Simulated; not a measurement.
**ZrSe2/ZrSe2 (1T multilayer): band gap by G0W0 on LDA**

How far does one-shot GW move the LDA gap of ZrSe2/ZrSe2 (1T multilayer)?

Method: LDA, then G0W0 on it, plane waves, PAW.

## 1. The starting structure

The cell holds 6 atoms: 2 Zr and 4 Se. Cell: a = 3.790 Å, b = 3.790 Å, c = 46.000 Å, α = 90.0°, β = 90.0°, γ = 120.0°. Regions: layer 1 (ZrSe2), 3 atoms (1 Zr and 2 Se); layer 2 (ZrSe2), 3 atoms (1 Zr and 2 Se). Vacuum lies along c.

As a file:

```cif
data_structure
_symmetry_space_group_name_H-M 'P 1'
_symmetry_Int_Tables_number 1
_cell_length_a 3.7900
_cell_length_b 3.7900
_cell_length_c 46.0000
_cell_angle_alpha 90.000
_cell_angle_beta 90.000
_cell_angle_gamma 120.000
_cell_volume 572.23
loop_
_atom_site_label
_atom_site_type_symbol
_atom_site_fract_x
_atom_site_fract_y
_atom_site_fract_z
_atom_site_occupancy
Zr1 Zr 0.00000 0.00000 0.43196 1
Se2 Se 0.33333 0.66667 0.46630 1
Se3 Se 0.66667 0.33333 0.39761 1
Zr4 Zr 0.00000 0.00000 0.56804 1
Se5 Se 0.33333 0.66667 0.60239 1
Se6 Se 0.66667 0.33333 0.53370 1
```

The start is a generated structure, not a measured one. The Coulomb interaction is cut off across the vacuum.

The logs state that the PAW files were generated under PBE.

## 2. Relaxation

The structure is relaxed first.

This step: DFT, LDA, plane waves, PAW; PAW set soft_1.

The input, input.yaml:

```yaml
crystal:
  lattice:
    - [3.79, 0.0, 0.0]
    - [-1.895, 3.2822362803, 0.0]
    - [0.0, 0.0, 46.0]
  atoms:
    - { symbol: Zr, position: [0.0, 0.0, 0.4319565218] }
    - { symbol: Se, position: [0.3333333333, 0.6666666667, 0.4663043478] }
    - { symbol: Se, position: [0.6666666667, 0.3333333333, 0.3976086956] }
    - { symbol: Zr, position: [0.0, 0.0, 0.5680434782] }
    - { symbol: Se, position: [0.3333333333, 0.6666666667, 0.6023913044] }
    - { symbol: Se, position: [0.6666666667, 0.3333333333, 0.5336956522] }
  periodic: [true, true, false]
kpoints:
  mp_grid: { grid: [6, 6, 1] }
hamiltonian:
  xc: lda
  pseudopotentials: { kind: paw, paw: { folder: soft_1 }, xc_functional: pbe }
scf:
  occupations: { method: fermi_dirac, width: 0.02 }
relax:
  f_tol: 0.01
  max_steps: 100
  cell: {}
```

Command:

```
$ dft run input.yaml --threads 4 --pin off --max-ram 17510MiB --backend cpu --events-out ev --progress --plain --runs-dir out
```

Numbers of over 12 decimals in the logs are rounded to 6 here.

Output:

```text
Engine: dft, aarch64-unknown-linux-gnu
Pseudopotentials: kind: paw
Pseudopotential: Zr, paw, valence charge 12, recommended cutoff 420 eV (normal), soft_1/Zr.paw
Pseudopotential: Se, paw, valence charge 16, recommended cutoff 420 eV (normal), soft_1/Se.paw
Functional definition: SPW92
  exchange = slater_x
  correlation = pw_c
Crystal: 6 atoms, lattice volume = 572.225 Å³
Basis set: ecut = 420 eV, 11205 PW (Γ)
Bands: 53, of which v1, the nominal top of the filled ones, is band 44 counted from 1 (43 counted from 0)
Symmetry: 12 space group operations
Space group: P-3m1 (ITA 164), of the structure as read, at distance tolerance 8.3e-5 Å
k-points: 7 of 36
Non-local potential: Zr, projectors of the file, l = 0: 3, l = 1: 2, l = 2: 2, l = 3: 1
Non-local potential: Se, projectors of the file, l = 0: 2, l = 1: 2, l = 2: 3, l = 3: 1
PAW form: soft (Blöchl's): semilocal exchange-correlation on the pseudo side does not see the compensation charge
PAW frozen core: Zr, regenerated for the run's functional, and the local potential with it (the file was generated under x = pbe(κ = 0.804, μ = 0.219515), c = pbe(β = 0.066725))
PAW frozen core: Se, regenerated for the run's functional, and the local potential with it (the file was generated under x = pbe(κ = 0.804, μ = 0.219515), c = pbe(β = 0.066725))
PAW one-centre angular grid: Zr, 590 points (default); XC on 64 Gauss nodes
PAW one-centre angular grid: Se, 590 points (default); XC on 64 Gauss nodes
Initial density: superposition of atomic densities (neutral atoms: chi_scale 0, normalization atom)
Initial wavefunctions: pseudopotential atomic-orbital guess
Functional: x = slater, c = lda
SCF iter   1: F=—  HF=-29696.973099 eV  |F-HF|=—  |Δ(HF+E_count)|=         —  Δρ=2.02e-2  dr2=3.63e0  ethr=3.10e-3  ⟨swp⟩=15.0  Hψ=1898  notcnv=0
preconditioner: auto → Resta (q_TF=auto, 1.997 Å⁻¹)  ε∞=2.2  [insulator: Δε(μ)=1.027 eV  Ē_g=8.146 eV  σ=0.020 eV  W_gap=1.00  n_scr=82 (ndim 8)  ℏωp=8.8 eV  f_vac=0.714  D(μ)=0.00/eV (n_scr^D=0)  ε∞_Penn≈2.2  vacuum switching on, ρ_ref=4.8e-3 e/Å³]
SCF iter   2: F=—  HF=-29695.929832 eV  |F-HF|=—  |Δ(HF+E_count)|=    1.04e0  Δρ=8.05e-3  dr2=6.56e-1  ethr=3.10e-3  ⟨swp⟩=4.3  Hψ=788  notcnv=0  defer=21
SCF iter   3: F=—  HF=-29695.823367 eV  |F-HF|=—  |Δ(HF+E_count)|=   1.06e-1  Δρ=4.82e-3  dr2=2.16e-1  ethr=7.45e-4  ⟨swp⟩=3.4  Hψ=631  notcnv=0  defer=21
SCF iter   4: F=—  HF=-29695.784880 eV  |F-HF|=—  |Δ(HF+E_count)|=   3.85e-2  Δρ=1.63e-3  dr2=1.57e-2  ethr=2.46e-4  ⟨swp⟩=3.7  Hψ=616  notcnv=0  defer=21
SCF iter   5: F=—  HF=-29695.787924 eV  |F-HF|=—  |Δ(HF+E_count)|=   3.04e-3  Δρ=8.12e-4  dr2=4.17e-2  ethr=1.79e-5  ⟨swp⟩=3.4  Hψ=757  notcnv=0  defer=21
SCF iter   6: F=—  HF=-29695.783914 eV  |F-HF|=—  |Δ(HF+E_count)|=   4.01e-3  Δρ=1.73e-4  dr2=2.45e-4  ethr=1.79e-5  ⟨swp⟩=2.9  Hψ=535  notcnv=0  defer=21
SCF iter   7: F=—  HF=-29695.783979 eV  |F-HF|=—  |Δ(HF+E_count)|=   6.56e-5  Δρ=6.02e-5  dr2=1.90e-5  ethr=2.78e-7  ⟨swp⟩=3.6  Hψ=790  notcnv=0  defer=21
SCF iter   8: F=—  HF=-29695.784084 eV  |F-HF|=—  |Δ(HF+E_count)|=   1.05e-4  Δρ=1.83e-5  dr2=2.27e-6  ethr=2.16e-8  ⟨swp⟩=3.1  Hψ=748  notcnv=0  defer=21
SCF iter   9: F=—  HF=-29695.784084 eV  |F-HF|=—  |Δ(HF+E_count)|=   1.90e-7  Δρ=5.56e-6  dr2=1.44e-7  ethr=2.58e-9  ⟨swp⟩=3.0  Hψ=752  notcnv=0  defer=21
SCF iter  10: F=-29695.784084 eV  HF=-29695.784084 eV  |F-HF|=5.22e-9  |Δ(HF+E_count)|=   7.13e-8  Δρ=2.31e-6  dr2=3.48e-8  ethr=1.14e-10  ⟨swp⟩=6.3  Hψ=1533  notcnv=0
SCF 1 converged in 10 iterations: F = -29695.784084 eV  dr2 = 3.48e-8
  greatest PAW one-centre occupation: 1.000 electrons in one spin orbital (limit 2), on the Se atom at site 5 (counted from 0), in its partial waves of l = 2
relax step   1: F+E_penalty+E_count = -29695.78408424 eV  Δ(F+E_penalty+E_count) = +0.000e0 eV  max|allowed force component| = 4.961e-1 eV/Å  Δτ_max = 0.0000 Å  P = -5.312 N/m  Ω = 572.225 Å³  fix = [c, alpha, beta]  reactions: c +0.000 N/m  (10 SCF iters, dr2 threshold 1.00e-7 eV, accepted)
[...]
relax step   2: F+E_penalty+E_count = -29695.76748682 eV  Δ(F+E_penalty+E_count) = +1.660e-2 eV  max|allowed force component| = 8.776e-1 eV/Å  Δτ_max = 0.1929 Å  P = +4.440 N/m  Ω = 547.401 Å³  energy of the carried Pulay correction = +6.106e-4 eV  fix = [c, alpha, beta]  (8 SCF iters, dr2 threshold 6.00e-7 eV, rejected (line search))
[...]
relax step   3: F+E_penalty+E_count = -29695.89661948 eV  Δ(F+E_penalty+E_count) = -1.125e-1 eV  max|allowed force component| = 1.269e-1 eV/Å  Δτ_max = 0.0947 Å  P = -0.542 N/m  Ω = 548.833 Å³  energy of the carried Pulay correction = +5.746e-4 eV  fix = [c, alpha, beta]  reactions: c -0.000 N/m  (12 SCF iters, accepted)
[...]
relax step   4: F+E_penalty+E_count = -29695.90326382 eV  Δ(F+E_penalty+E_count) = -6.644e-3 eV  max|allowed force component| = 1.143e-2 eV/Å  Δτ_max = 0.0968 Å  P = -0.018 N/m  Ω = 549.390 Å³  energy of the carried Pulay correction = +5.607e-4 eV  fix = [c, alpha, beta]  reactions: c -0.000 N/m  (8 SCF iters, dr2 threshold 6.00e-7 eV, accepted)
[...]
relax step   5: F+E_penalty+E_count = -29695.90354508 eV  Δ(F+E_penalty+E_count) = -2.813e-4 eV  max|allowed force component| = 2.270e-2 eV/Å  Δτ_max = 0.0255 Å  P = +0.075 N/m  Ω = 549.144 Å³  energy of the carried Pulay correction = +5.668e-4 eV  fix = [c, alpha, beta]  reactions: c +0.000 N/m  (9 SCF iters, dr2 threshold 8.17e-9 eV, accepted)
[...]
relax step   6: F+E_penalty+E_count = -29695.90368735 eV  Δ(F+E_penalty+E_count) = -1.423e-4 eV  max|allowed force component| = 8.843e-4 eV/Å  Δτ_max = 0.0078 Å  P = +0.003 N/m  Ω = 549.099 Å³  energy of the carried Pulay correction = +5.680e-4 eV  fix = [c, alpha, beta]  reactions: c +0.000 N/m  (8 SCF iters, dr2 threshold 3.22e-8 eV, accepted)
[...]
relax step   7: F+E_penalty+E_count = -29695.90310223 eV  Δ(F+E_penalty+E_count) = +5.851e-4 eV  max|allowed force component| = 8.078e-4 eV/Å  Δτ_max = 0.0000 Å  P = +0.004 N/m  Ω = 549.099 Å³  fix = [c, alpha, beta]  reactions: c +0.000 N/m  stress off target by 3.69e-3 N/m on what of the cell is left free  SCF on the basis re-selected at this cell (its energy is not comparable with the rows above)  (7 SCF iters)
basis re-selected at this cell: Δ(F+E_penalty+E_count) = +5.851e-4 eV, ΔP = +0.001 N/m vs the last step (what re-selecting the basis moved, of the pressure what is left beyond the Pulay correction that the steps carried, after the strain that the cell walked since its last selection, with what the two solves' SCF thresholds leave and, on support functions, any second-order correction that the steps lacked; it is no measure of the basis error at this ecutwfc). The dense FFT grid was sized anew with the basis: this SCF ran on 25×25×320 points, the steps before it on 27×27×320, so part of this shift can come from that change (see relax.cell in the input reference). [rest of the remark cut]
SCF converged after 7 iterations
Free energy (F): -29695.903102 eV
Harris-Foulkes:  -29695.903102 eV  (|F-HF|=6.55e-11)
Internal energy: -29695.902690 eV  (E = F + TS)
E sigma→0 (E₀):  -29695.902896 eV
Entropy (-TS):   -0.000412 eV (-0.069 meV/atom)
Fermi energy:    -5.557857 eV
--- Per-component energies (eV) ---
  E_band       = -3071.563384
  E_kinetic    = 1081.037474
  E_local      = -464448.561292  (includes V_loc(G=0)·N_el)
  E_nonlocal   = -1247.692142
  E_hartree    = 231622.603767
  E_xc         = -648.817515
  E_vxc        = -730.547608  (∫ρ·V_xc dr)
  E_paw        = -13900.142566  (= ΣΔE_a)
  E_vpaw       = -971.007259  (= ΣTr[D̂ρ^β])
  E_aug_tail   = -0.001543  (compensation charges beyond the density's cutoff)
  E_ewald      = 217836.060887
  E_core_change = 9.610240  (= ΣΔE_core)
  E_smearing   = -0.000412  (= −TS)
  E_closure    = -0.000000  (closes the sum)
  Σ components = -29695.903102   (vs F -29695.903102, Δ=0.00e0)
--- Forces (eV/Å), atoms counted from 1 ---
  atom   1  Zr    -0.00000000     0.00000000     0.00058728
  atom   2  Se    -0.00000000     0.00000000     0.00022377
  atom   3  Se     0.00000000    -0.00000000     0.00080783
  atom   4  Zr     0.00000000    -0.00000000    -0.00058728
  atom   5  Se    -0.00000000     0.00000000    -0.00080783
  atom   6  Se    -0.00000000    -0.00000000    -0.00022377
  max |Σ_I F_I| component: 2.31e-18 eV/Å
--- 2D stress c σ (N/m, compression-positive) ---
        0.003687      -0.000000      -0.000000
       -0.000000       0.003687      -0.000000
       -0.000000      -0.000000       0.000000
  P = ½ c Tr σ = 0.0037 N/m
--- Relaxed structure (6 steps of the walk, 5 accepted, 1 SCFs on fresh bases) ---
  F+E_penalty+E_count = -29695.90310223 eV   max|allowed force component| = 8.078e-4 eV/Å   (the final SCF, on the basis selected at the relaxed cell)
  cell:  # Å, volume = 549.0987 Å³
    - [3.712624, 0, 0]
    - [-1.856312, 3.215227, 0]
    - [0, 0, 46.0]
  atoms:
    - { symbol: Zr, position: [0, 0, 0.435321] }
    - { symbol: Se, position: [0.333333, 0.666667, 0.469504] }
    - { symbol: Se, position: [0.666667, 0.333333, 0.401304] }
    - { symbol: Zr, position: [0, 0, 0.564679] }
    - { symbol: Se, position: [0.333333, 0.666667, 0.598696] }
    - { symbol: Se, position: [0.666667, 0.333333, 0.530496] }
```

Elapsed: 20 s, on 4 threads of Arm Neoverse V2, shared host; peak memory 1.1 GiB.

Step by step:

| step | energy less that of the first step (eV) | largest force component (eV/Å) | volume (Å³) |
| --- | --- | --- | --- |
| 1 | 0.0000 | 0.4961 | 572.23 |
| 2 | 0.0166 | 0.8776 | 547.40 |
| 3 | -0.1125 | 0.1269 | 548.83 |
| 4 | -0.1192 | 0.0114 | 549.39 |
| 5 | -0.1195 | 0.0227 | 549.14 |
| 6 | -0.1196 | 0.0009 | 549.10 |
| 7* | -0.1190 | 0.0008 | 549.10 |

Relaxation steps marked * repeat the geometry before them on a plane-wave basis chosen anew for their cell, so energy and pressure can jump there. Relaxation step 2 was tried and not accepted.

Forces are held to the 12 operations that the run works with; a distortion that breaks them can't arise in this run.

```
cell as run  before  after  change
      a (Å)   3.790  3.713  -2.0 %
      b (Å)   3.790  3.713  -2.0 %
```

The atoms that moved most (Å, along periodic axes as changes of fractional coordinates times the final cell, across vacuum about the mean position):

| atom | dx | dy | dz | length |
| --- | --- | --- | --- | --- |
| Se3 | 0.000 | 0.000 | 0.170 | 0.170 |
| Se5 | 0.000 | 0.000 | -0.170 | 0.170 |
| Zr4 | 0.000 | 0.000 | -0.155 | 0.155 |
| Zr1 | 0.000 | 0.000 | 0.155 | 0.155 |
| Se2 | 0.000 | 0.000 | 0.147 | 0.147 |
| Se6 | 0.000 | 0.000 | -0.147 | 0.147 |

The relaxed structure:

```xyz
6
Lattice="3.7126 0.0000 0.0000 -1.8563 3.2152 0.0000 0.0000 0.0000 46.0000" Properties=species:S:1:pos:R:3
Zr    0.0000    0.0000   20.0248
Se    0.0000    2.1435   21.5972
Se    1.8563    1.0717   18.4600
Zr    0.0000    0.0000   25.9752
Se    0.0000    2.1435   27.5400
Se    1.8563    1.0717   24.4028
```

## 3. Bands along the symmetry lines

Levels along a band path and on the mesh show where this functional puts the band edges.

The cell differs from the one that the last finished run ended in (c 46.000 → 41.400 Å).

The input, input.yaml:

```yaml
crystal:
  lattice:
    - [3.7126241146, 0.0, 0.0]
    - [-1.8563120573, 3.2152267979, 0.0]
    - [0.0, 0.0, 41.4]
  atoms:
    - { symbol: Zr, position: [0.0, 0.0, 0.4281342289] }
    - { symbol: Se, position: [0.3333333333, 0.6666666667, 0.4661160946] }
    - { symbol: Se, position: [0.6666666667, 0.3333333333, 0.39033827] }
    - { symbol: Zr, position: [0.0, 0.0, 0.5718657711] }
    - { symbol: Se, position: [0.3333333333, 0.6666666667, 0.60966173] }
    - { symbol: Se, position: [0.6666666667, 0.3333333333, 0.5338839054] }
  periodic: [true, true, false]
kpoints:
  mp_grid: { grid: [6, 6, 1] }
  band_path:
    path:
      - [0, 0, 0]
      - [0.5, 0, 0]
      - [0.3333333333333, 0.3333333333333, 0]
      - [0, 0, 0]
    npoints: 10
hamiltonian:
  xc: lda
  pseudopotentials: { kind: paw, paw: { folder: soft_1 }, xc_functional: pbe }
scf:
  occupations: { method: fermi_dirac, width: 0.02 }
  n_extra_bands: 6
output:
  eigenvalues: true
  forces: true
  stress: true
  write_density: true
  write_potential: true
  elf: true
  volumetric_format: npy
```

Output:

```text
[...]
Crystal: 6 atoms, lattice volume = 494.189 Å³
Basis set: ecut = 420 eV, 9715 PW (Γ)
Bands: 50, of which v1, the nominal top of the filled ones, is band 44 counted from 1 (43 counted from 0)
Symmetry: 12 space group operations
[...]
k-points: 7 of 36
[...]
SCF iter   1: F=—  HF=-29697.035562 eV  |F-HF|=—  |Δ(HF+E_count)|=         —  Δρ=2.10e-2  dr2=3.25e0  ethr=3.10e-3  ⟨swp⟩=10.7  Hψ=1668  notcnv=0
[...]
SCF iter   9: F=-29695.903107 eV  HF=-29695.903107 eV  |F-HF|=4.81e-9  |Δ(HF+E_count)|=   2.48e-7  Δρ=2.79e-6  dr2=2.67e-8  ethr=1.14e-10  ⟨swp⟩=23.7  Hψ=3532  notcnv=0
SCF 1 converged in 9 iterations: F = -29695.903107 eV  dr2 = 2.67e-8
[...]
NSCF: frozen V_eff on 31 k-points
WARN: The output density's exchange-correlation potential varies sharply where the density is thin. Do not read a vacuum level from v_tot or v_xc, or from such a field of the output density. On a cell that repeats whose density bears no net charge and no dipole along the vacuum's axis use v_es (v_loc + v_h of the components); under efield.dipole_correction with no amplitude use v_es + v_field, which holds any externa [...]
SCF converged after 9 iterations
Free energy (F): -29695.903107 eV
[...]
Internal energy: -29695.902695 eV  (E = F + TS)
E sigma→0 (E₀):  -29695.902901 eV
Entropy (-TS):   -0.000412 eV (-0.069 meV/atom)
Fermi energy:    -5.557883 eV
[...]
--- Forces (eV/Å), atoms counted from 1 ---
  atom   1  Zr     0.00000000    -0.00000000     0.00063157
  atom   2  Se    -0.00000000    -0.00000000     0.00017966
  atom   3  Se     0.00000000     0.00000000     0.00080723
  atom   4  Zr     0.00000000     0.00000000    -0.00063157
  atom   5  Se     0.00000000    -0.00000000    -0.00080723
  atom   6  Se    -0.00000000     0.00000000    -0.00017966
  max |Σ_I F_I| component: 2.31e-18 eV/Å
--- 2D stress c σ (N/m, compression-positive) ---
        0.003413       0.000000       0.000000
       -0.000000       0.003413       0.000000
        0.000000       0.000000       0.000000
  P = ½ c Tr σ = 0.0034 N/m
--- Band table (eV; the first three rows and the last of 7) ---
  k-point 0: bands = [... 40 lower, -5.7857, -5.7857, -5.6382, -5.6382, -4.6838, -4.6838, -4.6609, -4.6609, ... 2 higher]
  k-point 1: bands = [... 40 lower, -6.7754, -6.5328, -6.3602, -6.1217, -4.7423, -4.7242, -3.8699, -3.8406, ... 2 higher]
  k-point 2: bands = [... 40 lower, -7.3197, -6.9497, -6.7318, -6.6588, -5.2661, -5.1549, -3.2712, -3.1990, ... 2 higher]
  k-point 6: bands = [... 40 lower, -8.0489, -7.8456, -7.8456, -7.5999, -3.8716, -3.8363, -3.4482, -3.4482, ... 2 higher]
```

Wall time 7.1 s (4 threads); peak memory 1 GiB.

Reading the cycles: dr2 is the Hartree energy of the density residual (eV), the measure of convergence; HF is the Harris–Foulkes estimate of the energy, which meets the free energy F at convergence.

This step gave:

- filled bands: 44
- gap: 0.1689 eV
- valence top at: Γ
- conduction bottom at: M
- least direct gap: 0.9544 eV
- cell height: 41.4 Å
- thickness between outer atoms: 9.080 Å
- ionisation potential (top face): 5.638 eV
- electron affinity (top face): 5.469 eV

Over mesh and path the gap is 0.169 eV, from k = Γ to k = (0.500, 0.000, 0.000). The least direct gap found is 0.954 eV, at k = Γ. The program's warnings for this run: xc potential rough in thin density.

The electronic bands at the labelled points (eV, zero at the top of the highest nominally filled band):

```csv
point,band 41,band 42,band 43,band 44,band 45,band 46,band 47,band 48
Γ,-0.15,-0.15,0.00,0.00,0.95,0.95,0.98,0.98
halfway,-1.20,-1.20,-1.01,-0.70,0.62,0.68,2.13,2.20
M,-2.06,-1.30,-1.29,-1.03,0.17,0.30,2.61,2.62
halfway,-2.44,-2.11,-1.86,-1.56,0.97,1.20,2.53,2.57
K,-2.41,-2.21,-2.21,-1.96,1.77,1.80,2.19,2.19
halfway,-1.94,-1.91,-1.05,-0.89,1.17,1.30,1.62,1.83
Γ,-0.15,-0.15,0.00,0.00,0.95,0.95,0.98,0.98
```

ELF in the ca plane at fractional y = 0.000, with atoms of Zr within 0.2 Å of it. It is the smooth field of the valence electrons, not physical close to the nuclei.

Ten even steps from '0' (0.00) to '9' (0.74), each cell a mean:
```
00000000000000000001116978931110000111398796
00000000000000000123423899623431001343269983
00000000000000001367863333247863003687423333
00000000000000014689997312489985115899842137
00000000000000025899998533799996116999973358
00000000000000024799998423699996116999963248
00000000000000012578985222368974114798632225
00000000000000001245642577425642002465247752
00000000000000000012215999931210000121399995
00000000000000000000017935940000000000495397
```
Columns run along c (16.0 Å, from fractional 0.22 to 0.60 of the cell), rows up along a (3.7 Å). Atoms in or near the plane, at fractional coordinates: Zr at (0.43, 0.00), Zr at (0.57, 0.00).

Valence density in the ca plane at fractional y = 0.000, with atoms of Zr within 0.2 Å of it. It is the smooth field of the valence electrons, not physical close to the nuclei.

Ten steps, logarithmic in the rise over the least value, from '0' (0.0 e/Å³) to '9' (4.1 e/Å³), each cell a mean:
```
00000000000000000011237999853211001123589997
00000000000000000112335788743221111223478875
00000000000000000123444555444332112334445554
00000000000000001234444333344432222344433334
00000000000000001234554333345543223455433334
00000000000000001234444333344443223445433334
00000000000000000123444444444432112344444444
00000000000000000122334677543321111233457764
00000000000000000012236899853211001123589986
00000000000000000011237999953211001123599997
```
Columns run along c (16.0 Å, from fractional 0.22 to 0.60 of the cell), rows up along a (3.7 Å). Atoms in or near the plane, at fractional coordinates: Zr at (0.43, 0.00), Zr at (0.57, 0.00).

[end of part 1 of 2]

[Paths, hosts, dates, memory and timing lines, banners, echoed tables and standing remarks are left out of the program output.]

[Logs are printed without paths, hosts, clocks, repeated set-up lines and the standing remarks that a program may print on its own settings, such as how far it seeks lower states.]

[Runs of the session that timed out or met a known fault of the program may be left out.]

[Cells called generated may have been cut or substituted from an entry of the Crystallography Open Database or the Materials Project.]

[Hosts, paths, dates, database ids (printed as entryN), source tags and the programs' standing remarks are cut or masked in the printed files.]
